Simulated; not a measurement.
## HfS2/SnS2: band offsets and transmission through a thin layer

Wanted: offsets, T(E) and decay with thickness for HfS2/SnS2. The lead is HfS2 1T layers and the layer set into it SnS2 1T layers, on a common net of side 3.68 Å (+1.4 % and +0.0 % against typed lattice constants near PBE's). Layer spacings come from each crystal relaxed along the normal on that net, and the joins take the mean spacing. The first steps treat the bulk crystals alone.

Program: an electronic-structure code. Level of theory: PBE+D3(BJ) DFT, plane waves, PAW files, in the first sound run; inputs show where later runs differ. Results are calculated unless marked as measured.

**1. The structure**

It takes space group P-3m1 (No. 164, trigonal). Conventional cell: a = 3.680 Å, b = 3.680 Å, c = 5.900 Å, α = 90.00°, β = 90.00°, γ = 120.00°. Nearest to S lie 3 Sn at 2.59 Å. Nearest to Sn lie 6 S at 2.59 Å. Farther neighbours and most contacts between anions are not listed.

**2. Relaxing along the normal, strain 0, crystal SnS2 1T layers**

The crystal is held to the common net and relaxed along the normal.

File input.yaml:

```yaml
crystal:
  lattice:
    - [3.68, 0.0, 0.0]
    - [-1.84, 3.1869734859, 0.0]
    - [0.0, 0.0, 5.9]
  atoms:
    - { symbol: S, position: [0.3333333333, 0.6666666667, 0.0] }
    - { symbol: Sn, position: [0.0, 0.0, 0.2508474576] }
    - { symbol: S, position: [0.6666666667, 0.3333333333, 0.5016949153] }
kpoints:
  mp_grid: { grid: [8, 8, 4] }
scf:
  occupations: { method: fixed }
  max_iter: 120
hamiltonian:
  xc: pbe
  dispersion: d3bj
output: {}
relax:
  f_tol: 0.01
  max_steps: 40
  cell: { fix: [a, b, angles] }
```

Command:

```bash
dft run input.yaml --threads 4 --pin off --max-ram 10240MiB --backend cpu --events-out ev --progress --plain --runs-dir out
```

Numbers of over 12 decimals in the logs are rounded to 6 here.

What it wrote:

```text
Engine: dft, x86_64-unknown-linux-gnu
Pseudopotentials: kind: paw
Pseudopotential: S, paw, valence charge 6, recommended cutoff 420 eV (normal), S.paw
Pseudopotential: Sn, paw, valence charge 14, recommended cutoff 420 eV (normal), Sn.paw
Functional definition: PBE
  parameter kappa = 0.804
  parameter beta = 0.066725
  exchange = pbe_x(kappa = kappa, mu = beta*pi^2/3)
  correlation = pbe_c(beta = beta)
Crystal: 3 atoms, lattice volume = 69.196 Å³
Basis set: ecut = 420 eV, 1387 PW (Γ), exchange–correlation on 50×50×80 points (8 copies of the dense FFT grid, shifted against one another)
Bands: 17, of which v1, the nominal top of the filled ones, is band 13 counted from 1 (12 counted from 0)
Symmetry: 12 space group operations
Space group: P-3m1 (ITA 164), of the structure as read, at distance tolerance 4.1e-5 Å
k-points: 35 of 256
Non-local potential: S, projectors of the file, l = 0: 2, l = 1: 2, l = 2: 2
Non-local potential: Sn, projectors of the file, l = 0: 2, l = 1: 2, l = 2: 2, l = 3: 2
PAW form: soft (Blöchl's): semilocal exchange-correlation on the pseudo side does not see the compensation charge
PAW one-centre angular grid: S, 110 points (default); XC on 64 Gauss nodes
PAW one-centre angular grid: Sn, 590 points (default); XC on 64 Gauss nodes
Initial density: superposition of atomic densities (neutral atoms: chi_scale 0, normalization atom), corrected by the library's trained network
Initial wavefunctions: pseudopotential atomic-orbital guess
Functional: x = pbe(κ = 0.804, μ = 0.219515), c = pbe(β = 0.066725)
SCF iter   1: F=—  HF=-7830.396985 eV  |F-HF|=—  |Δ(HF+E_count)|=         —  Δρ=1.11e-3  dr2=4.86e-4  ethr=1.77e-3  ⟨swp⟩=5.0  Hψ=2793  notcnv=0  defer=66
preconditioner: auto → Resta (q_TF=auto, 2.318 Å⁻¹)  ε∞=3.0  [insulator: Δε(μ)=1.378 eV  Ē_g=15.987 eV  n_scr=22 (ndim 8)  ℏωp=22.8 eV  f_vac=0.024  ε∞_Penn≈3.0]
SCF iter   2: F=—  HF=-7830.396448 eV  |F-HF|=—  |Δ(HF+E_count)|=   5.37e-4  Δρ=5.99e-4  dr2=2.22e-4  ethr=1.87e-6  ⟨swp⟩=2.0  Hψ=1400  notcnv=0  defer=70
SCF iter   3: F=—  HF=-7830.396635 eV  |F-HF|=—  |Δ(HF+E_count)|=   1.87e-4  Δρ=3.75e-4  dr2=7.86e-5  ethr=8.54e-7  ⟨swp⟩=2.0  Hψ=1120  notcnv=0  defer=70
SCF iter   4: F=—  HF=-7830.396667 eV  |F-HF|=—  |Δ(HF+E_count)|=   3.22e-5  Δρ=1.54e-4  dr2=1.37e-5  ethr=3.02e-7  ⟨swp⟩=2.2  Hψ=812  notcnv=0  defer=66
SCF iter   5: F=—  HF=-7830.396662 eV  |F-HF|=—  |Δ(HF+E_count)|=   5.00e-6  Δρ=2.43e-5  dr2=8.13e-7  ethr=5.28e-8  ⟨swp⟩=2.0  Hψ=1050  notcnv=0  defer=70
SCF iter   6: F=—  HF=-7830.396662 eV  |F-HF|=—  |Δ(HF+E_count)|=   7.58e-8  Δρ=1.74e-5  dr2=2.03e-7  ethr=3.13e-9  ⟨swp⟩=2.1  Hψ=720  notcnv=0  defer=70
SCF iter   7: F=-7830.396662 eV  HF=-7830.396662 eV  |F-HF|=2.16e-8  |Δ(HF+E_count)|=   6.78e-8  Δρ=5.78e-6  dr2=2.36e-8  ethr=3.85e-10  ⟨swp⟩=4.5  Hψ=1968  notcnv=0
SCF 1 converged in 7 iterations: F = -7830.396662 eV  dr2 = 2.36e-8
  greatest PAW one-centre occupation: 0.993 electrons in one spin orbital (limit 2), on the Sn atom at site 1 (counted from 0), in its partial waves of l = 2
relax step   1: F+E_penalty+E_count = -7830.39666153 eV  Δ(F+E_penalty+E_count) = +0.000e0 eV  max|allowed force component| = 2.913e-2 eV/Å  Δτ_max = 0.0000 Å  P = -0.692 GPa  Ω = 69.196 Å³  fix = [a, b, alpha, beta, gamma]  reactions: a -0.706, b -0.706 GPa  (7 SCF iters, dr2 threshold 1.00e-7 eV, accepted)
Crystal: 3 atoms, lattice volume = 68.386 Å³
Basis set: ecut = 420 eV, 1363 PW (Γ), exchange–correlation on 50×50×80 points (8 copies of the dense FFT grid, shifted against one another)
Initial density: handed on by an earlier stage of this run
Initial wavefunctions: those handed on with the density
iter 1 solved again at ethr=1.07e-6 eV; its pass at ethr=3.10e-3 eV (dr2=2.77e-4 eV) is discarded
SCF iter   1: F=—  HF=-7830.398554 eV  |F-HF|=—  |Δ(HF+E_count)|=         —  Δρ=7.28e-4  dr2=2.71e-4  ethr=1.07e-6  ⟨swp⟩=2.1  Hψ=3459  notcnv=0  defer=35
automatic band count: iteration 1 solves 16 bands in place of 17: the levels show a gap, and the empty bands left out lie too high to hold charge; the band table lists the bands solved (type scf.n_extra_bands for more)
preconditioner: auto → Resta (q_TF=auto, 2.322 Å⁻¹)  ε∞=3.2  [insulator: Δε(μ)=1.326 eV  Ē_g=15.526 eV  n_scr=22 (ndim 8)  ℏωp=22.9 eV  f_vac=0.020  ε∞_Penn≈3.2]
SCF iter   2: F=—  HF=-7830.398594 eV  |F-HF|=—  |Δ(HF+E_count)|=   4.05e-5  Δρ=3.78e-4  dr2=6.96e-5  ethr=1.04e-6  ⟨swp⟩=2.0  Hψ=813  notcnv=0  defer=35
SCF iter   3: F=—  HF=-7830.398604 eV  |F-HF|=—  |Δ(HF+E_count)|=   1.01e-5  Δρ=5.49e-5  dr2=2.21e-6  ethr=2.68e-7  ⟨swp⟩=2.5  Hψ=889  notcnv=0  defer=35
SCF iter   4: F=—  HF=-7830.398607 eV  |F-HF|=—  |Δ(HF+E_count)|=   2.64e-6  Δρ=1.59e-5  dr2=3.01e-7  ethr=1.15e-9  ⟨swp⟩=5.5  Hψ=2272  notcnv=0
SCF iter   5: F=-7830.398607 eV  HF=-7830.398607 eV  |F-HF|=4.03e-8  |Δ(HF+E_count)|=   2.11e-7  Δρ=5.37e-6  dr2=2.68e-8  ethr=1.15e-9  ⟨swp⟩=5.0  Hψ=2021  notcnv=0
SCF 2 converged in 5 iterations: F = -7830.398607 eV  dr2 = 2.68e-8
relax step   2: F+E_penalty+E_count = -7830.39860715 eV  Δ(F+E_penalty+E_count) = -1.946e-3 eV  max|allowed force component| = 2.620e-2 eV/Å  Δτ_max = 0.0107 Å  P = -0.298 GPa  Ω = 68.386 Å³  energy of the carried Pulay correction = +2.074e-4 eV  fix = [a, b, alpha, beta, gamma]  reactions: a -0.432, b -0.432 GPa  (5 SCF iters, dr2 threshold 3.00e-7 eV, accepted)
Crystal: 3 atoms, lattice volume = 67.752 Å³
Basis set: ecut = 420 eV, 1339 PW (Γ), exchange–correlation on 50×50×80 points (8 copies of the dense FFT grid, shifted against one another)
iter 1 solved again at ethr=8.48e-7 eV; its pass at ethr=3.10e-3 eV (dr2=2.20e-4 eV) is discarded
SCF iter   1: F=—  HF=-7830.399031 eV  |F-HF|=—  |Δ(HF+E_count)|=         —  Δρ=7.22e-4  dr2=2.10e-4  ethr=8.48e-7  ⟨swp⟩=2.1  Hψ=3461  notcnv=0  defer=35
automatic band count: iteration 1 solves 16 bands in place of 17: the levels show a gap, and the empty bands left out lie too high to hold charge; the band table lists the bands solved (type scf.n_extra_bands for more)
preconditioner: auto → Resta (q_TF=auto, 2.326 Å⁻¹)  ε∞=3.2  [insulator: Δε(μ)=1.269 eV  Ē_g=15.522 eV  n_scr=22 (ndim 8)  ℏωp=23.0 eV  f_vac=0.017  ε∞_Penn≈3.2]
SCF iter   2: F=—  HF=-7830.399011 eV  |F-HF|=—  |Δ(HF+E_count)|=   2.00e-5  Δρ=3.91e-4  dr2=5.73e-5  ethr=8.07e-7  ⟨swp⟩=2.0  Hψ=746  notcnv=0  defer=23
SCF iter   3: F=—  HF=-7830.399045 eV  |F-HF|=—  |Δ(HF+E_count)|=   3.39e-5  Δρ=5.21e-5  dr2=2.99e-6  ethr=2.20e-7  ⟨swp⟩=2.7  Hψ=954  notcnv=0  defer=21
SCF iter   4: F=—  HF=-7830.399046 eV  |F-HF|=—  |Δ(HF+E_count)|=   1.45e-6  Δρ=1.89e-5  dr2=3.07e-7  ethr=1.15e-8  ⟨swp⟩=2.1  Hψ=776  notcnv=0  defer=2
SCF iter   5: F=-7830.399047 eV  HF=-7830.399047 eV  |F-HF|=2.86e-8  |Δ(HF+E_count)|=   5.33e-7  Δρ=4.31e-6  dr2=1.57e-8  ethr=1.65e-10  ⟨swp⟩=5.2  Hψ=2141  notcnv=0
SCF 3 converged in 5 iterations: F = -7830.399047 eV  dr2 = 1.57e-8
relax step   3: F+E_penalty+E_count = -7830.39904667 eV  Δ(F+E_penalty+E_count) = -4.395e-4 eV  max|allowed force component| = 1.788e-2 eV/Å  Δτ_max = 0.0165 Å  P = -0.301 GPa  Ω = 67.752 Å³  energy of the carried Pulay correction = +3.713e-4 eV  fix = [a, b, alpha, beta, gamma]  reactions: a -0.433, b -0.433 GPa  (5 SCF iters, dr2 threshold 4.29e-8 eV, accepted)
[...]
relax step   4: F+E_penalty+E_count = -7830.39906914 eV  Δ(F+E_penalty+E_count) = -2.246e-5 eV  max|allowed force component| = 1.840e-4 eV/Å  Δτ_max = 0.0051 Å  P = -0.280 GPa  Ω = 67.927 Å³  energy of the carried Pulay correction = +3.260e-4 eV  fix = [a, b, alpha, beta, gamma]  reactions: a -0.419, b -0.419 GPa  (5 SCF iters, dr2 threshold 2.00e-8 eV, accepted)
Initial wavefunctions: pseudopotential atomic-orbital guess (no wavefunctions were taken with the density)
iter 1 solved again at ethr=3.02e-7 eV; its pass at ethr=3.10e-3 eV (dr2=7.85e-5 eV) is discarded
SCF iter   1: F=—  HF=-7830.398743 eV  |F-HF|=—  |Δ(HF+E_count)|=         —  Δρ=1.85e-5  dr2=3.21e-8  ethr=3.02e-7  ⟨swp⟩=3.4  Hψ=4474  notcnv=0  defer=70
eigensolver tolerance schedule: the retry pair's looser diagonalisation over-reported the residual by 2441.85 of it (diagonalisation noise at 0.31 of the residual, at the tolerance the schedule requests for it); recorded, not acted on — ethr = c·dr2/N_el stays at c = 1.0e-1
preconditioner: auto → Resta (q_TF=auto, 2.325 Å⁻¹)  ε∞=3.1  [insulator: Δε(μ)=1.287 eV  Ē_g=16.020 eV  n_scr=22 (ndim 8)  ℏωp=23.0 eV  f_vac=0.019  ε∞_Penn≈3.1]
SCF iter   2: F=—  HF=-7830.398788 eV  |F-HF|=—  |Δ(HF+E_count)|=   4.49e-5  Δρ=9.62e-6  dr2=8.87e-9  ethr=1.24e-10  ⟨swp⟩=2.5  Hψ=1113  notcnv=0  defer=65
SCF iter   3: F=—  HF=-7830.398788 eV  |F-HF|=—  |Δ(HF+E_count)|=   4.33e-8  Δρ=1.18e-6  dr2=5.39e-10  ethr=3.41e-11  ⟨swp⟩=2.0  Hψ=1050  notcnv=0  defer=65
SCF iter   4: F=—  HF=-7830.398788 eV  |F-HF|=—  |Δ(HF+E_count)|=  2.53e-10  Δρ=2.58e-7  dr2=3.39e-11  ethr=2.07e-12  ⟨swp⟩=2.0  Hψ=1050  notcnv=0  defer=65
SCF iter   5: F=-7830.398788 eV  HF=-7830.398788 eV  |F-HF|=5.46e-12  |Δ(HF+E_count)|=  5.64e-11  Δρ=8.24e-8  dr2=8.69e-12  ethr=1.00e-12  ⟨swp⟩=6.2  Hψ=2614  notcnv=0
SCF 5 converged in 5 iterations: F = -7830.398788 eV  dr2 = 8.69e-12
relax step   5: F+E_penalty+E_count = -7830.39878826 eV  Δ(F+E_penalty+E_count) = +2.809e-4 eV  max|allowed force component| = 3.220e-4 eV/Å  Δτ_max = 0.0000 Å  P = -0.281 GPa  Ω = 67.927 Å³  fix = [a, b, alpha, beta, gamma]  reactions: a -0.418, b -0.418 GPa  stress off target by 4.72e-3 GPa on what of the cell is left free  SCF on the basis re-selected at this cell (its energy is not comparable with the rows above)  (5 SCF iters)
basis re-selected at this cell: Δ(F+E_penalty+E_count) = +2.809e-4 eV, ΔP = -0.000 GPa vs the last step (what re-selecting the basis moved, of the pressure what is left beyond the Pulay correction that the steps carried, after the strain that the cell walked since its last selection, with what the two solves' SCF thresholds leave and, on support functions, any second-order correction that the steps lacked; it is no m [...]
SCF converged after 5 iterations
Free energy (F): -7830.398788 eV
Harris-Foulkes:  -7830.398788 eV  (|F-HF|=5.46e-12)
Internal energy: -7830.398788 eV  (E = F + TS)
E sigma→0 (E₀):  -7830.398788 eV
Fermi energy:    6.668252 eV
--- Per-component energies (eV) ---
  E_band       = -117.973845
  E_kinetic    = 400.402078
  E_local      = -1539.832223  (includes V_loc(G=0)·N_el)
  E_nonlocal   = 26.998940
  E_hartree    = 819.007393
  E_xc         = -574.705158
  E_vxc        = -268.746737  (∫ρ·V_xc dr)
  E_paw        = -5343.149122  (= ΣΔE_a)
  E_vpaw       = -374.810780  (= ΣTr[D̂ρ^β])
  E_aug_tail   = 0.000003  (compensation charges beyond the density's cutoff)
  E_ewald      = -1618.139346
  E_disp       = -0.981352  (pairwise vdW)
  E_smearing   = -0.000000  (= −TS)
  E_closure    = -0.000000  (closes the sum)
  Σ components = -7830.398788   (vs F -7830.398788, Δ=0.00e0)
--- Forces (eV/Å), atoms counted from 1 ---
  atom   1  S      0.00000000     0.00000000    -0.00032200
  atom   2  Sn     0.00000000    -0.00000000     0.00000000
  atom   3  S      0.00000000    -0.00000000     0.00032200
  max |Σ_I F_I| component: 1.18e-30 eV/Å
--- Stress (GPa, compression-positive) ---
       -0.418417      -0.000000       0.000000
        0.000000      -0.418417      -0.000000
       -0.000000      -0.000000      -0.004722
  P = ⅓ Tr σ = -0.2805 GPa (-2.805 kbar)
--- Relaxed structure (4 steps of the walk, 4 accepted, 1 SCFs on fresh bases) ---
  F+E_penalty+E_count = -7830.39878826 eV   max|allowed force component| = 3.220e-4 eV/Å   (the final SCF, on the basis selected at the relaxed cell)
  cell:  # Å, volume = 67.9273 Å³
    - [3.680000, 0, 0]
    - [-1.840000, 3.186973, 0]
    - [0, 0, 5.791856]
  atoms:
    - { symbol: S, position: [0.333333, 0.666667, -0.00373582] }
    - { symbol: Sn, position: [0, 0, 0.250847] }
    - { symbol: S, position: [0.666667, 0.333333, 0.505431] }
```

It took 2.3 s on 4 threads of Intel Xeon Platinum 8488C (Sapphire Rapids), shared host; peak memory 0.45 GiB; 7.4 s of CPU time.

The steps of the relaxation:

```
step  energy less that of the first step (eV)  largest force component (eV/Å)  pressure (GPa)  volume (Å³)
   1                                   0.0000                          0.0291           -0.69        69.20
   2                                  -0.0019                          0.0262           -0.30        68.39
   3                                  -0.0024                          0.0179           -0.30        67.75
   4                                  -0.0024                          0.0002           -0.28        67.93
  5*                                  -0.0021                          0.0003           -0.28        67.93
```

Relaxation steps marked * repeat the geometry before them on a plane-wave basis chosen anew for their cell, so energy and pressure can jump there.

The run keeps the 12 symmetry operations that it works with, so distortions that break them were not tested.

```
conventional cell, symmetrised  before  after  change
                         a (Å)   3.680  3.680  -0.0 %
                         b (Å)   3.680  3.680  -0.0 %
                         c (Å)   5.900  5.792  -1.8 %
              volume (Å³/atom)   23.07  22.64  -1.8 %
```

The atoms that moved most (Å, as changes of fractional coordinates times the final cell):

```
atom     dx     dy      dz  length
  S3  0.000  0.000   0.022   0.022
  S1  0.000  0.000  -0.022   0.022
```

The relaxed structure:

```xyz
3
Lattice="3.6800 0.0000 0.0000 -1.8400 3.1870 0.0000 0.0000 0.0000 5.7919" Properties=species:S:1:pos:R:3 pbc="T T T"
S     0.0000    2.1246   -0.0216
Sn    0.0000    0.0000    1.4529
S     1.8400    1.0623    2.9274
```

This step gave:

| Property | Result |
| --- | --- |
| free energy | -7830.3988 eV |
| Fermi energy | 6.668 eV |
| pressure | -0.2805 GPa |

The relaxation ends with a largest force component of 3.2e-4 eV/Å.

**3. The bulk crystal and its band edges, strain 0, crystal SnS2 1T layers**

This step: PBE DFT, plane waves, PAW files.

The band edges of this cell are searched, off the mesh as well.

File input.yaml:

```yaml
crystal:
  lattice:
    - [3.68, 0.0, 0.0]
    - [-1.84, 3.1869734859, 0.0]
    - [0.0, 0.0, 5.7918563151]
  atoms:
    - { symbol: S, position: [0.3333333333, 0.6666666667, -0.0037358161] }
    - { symbol: Sn, position: [0.0, 0.0, 0.2508474576] }
    - { symbol: S, position: [0.6666666667, 0.3333333333, 0.5054307314] }
kpoints:
  mp_grid: { grid: [8, 8, 4] }
  band_path: { path: [VBM, CBM], npoints: 24 }
scf:
  occupations: { method: fixed }
  max_iter: 120
hamiltonian:
  xc: pbe
output:
  eigenvalues: true
checkpoint:
  write: SnS2.run
  compress: false
  write_wavefunctions: false
```

What it wrote:

```text
[...]
Crystal: 3 atoms, lattice volume = 67.927 Å³
Basis set: ecut = 420 eV, 1339 PW (Γ)
Bands: 17, of which v1, the nominal top of the filled ones, is band 13 counted from 1 (12 counted from 0)
Symmetry: 12 space group operations
[...]
k-points: 35 of 256
[...]
SCF iter   1: F=—  HF=-7829.417966 eV  |F-HF|=—  |Δ(HF+E_count)|=         —  Δρ=1.11e-3  dr2=5.29e-4  ethr=1.77e-3  ⟨swp⟩=5.0  Hψ=2789  notcnv=0  defer=66
[...]
SCF iter   7: F=-7829.417480 eV  HF=-7829.417480 eV  |F-HF|=1.89e-8  |Δ(HF+E_count)|=   9.58e-8  Δρ=5.47e-6  dr2=2.12e-8  ethr=3.85e-10  ⟨swp⟩=6.1  Hψ=2523  notcnv=0
SCF 1 converged in 7 iterations: F = -7829.417480 eV  dr2 = 2.12e-8
[...]
NSCF: frozen V_eff on 34 k-points
[...]
SCF converged after 7 iterations
Free energy (F): -7829.417480 eV
[...]
Internal energy: -7829.417480 eV  (E = F + TS)
E sigma→0 (E₀):  -7829.417480 eV
Fermi energy:    6.668282 eV
[...]
--- Band table (eV; the first three rows and the last of 35) ---
  k-point 0: bands = [... 9 lower, 5.8788, 6.1131, 6.1131, 6.6683, 8.2936, 10.1060, 11.9021, 11.9021]
  k-point 1: bands = [... 9 lower, 5.8125, 5.8125, 6.2100, 6.2100, 9.0439, 10.1510, 11.7426, 11.7426]
  k-point 2: bands = [... 9 lower, 5.7696, 5.7696, 6.2844, 6.2844, 9.5311, 10.1822, 11.5945, 11.5945]
  k-point 34: bands = [... 9 lower, 2.6547, 3.3571, 6.1832, 6.2942, 9.3701, 11.8561, 11.9862, 13.3297]
```

It took 2 s on 4 threads; peak memory 0.41 GiB; 6.7 s of CPU time.

The column dr2 measures how far the density is from self-consistency, as an energy; F and HF (Harris–Foulkes) agree once it is small.

This step gave:

- free energy: -7829.4175 eV
- gap on the k-mesh: 1.287 eV
- gap on path: 1.191 eV, by band count; negative where bands overlap
- edge places on path: 0, 0.9620 1/A along the path

Electronic bands along the path, in eV, zero at the Fermi level (highest filled level under fixed occupations); v1 is the highest filled band, c1 the lowest empty one:

```
  point     v4     v3     v2     v1    c1    c2    c3    c4
    VBM  -1.19  -0.58  -0.51   0.01  2.04  3.78  5.04  5.36
halfway  -2.33  -1.60  -0.68  -0.31  2.26  4.72  5.88  6.30
    CBM  -2.50  -2.15  -0.89  -0.71  1.20  4.54  6.15  6.42
```

The electronic bands as a text plot (rows in eV, shown from -7.0 to 5.3 only; labels by their first letter):

```
    5.1 |++++++++++++++++++++++
    4.6 |               +++++++++++++++++++++++++++++++++++++++++
    4.1 |    +++++++++++
    3.5 |++++
    3.0 |
    2.5 |        +++++++++++++++++++++
    2.0 |++++++++                     +++++++
    1.5 |                                    +++++++++++++++++
    1.0 |                                                     +++
    0.5 |
   -0.1 |*****************************
   -0.6 |********************************************************
   -1.1 |********         *******            ********************
   -1.6 |*****************       ********
   -2.1 |             ****************   ************************
   -2.6 |                    ****     ***************************
   -3.1 |                        ************
   -3.7 |                                    *******
   -4.2 |                                           **********
   -4.7 |                                                     ***
   -5.2 |
   -5.7 |**********************************
   -6.2 |                                  *********
   -6.7 |                                           *************
         V                                                      C
```

The searched edges give 1.19 eV, under the 1.29 eV of the mesh, which misses an edge.

[end of part 1 of 5]

[Logs are printed without paths, hosts, clocks, repeated set-up lines and the standing remarks that a program may print on its own settings, such as how far it seeks lower states.]

[Hosts, paths, dates, database ids (printed as entryN), source tags and the programs' standing remarks are cut or masked in the printed files.]
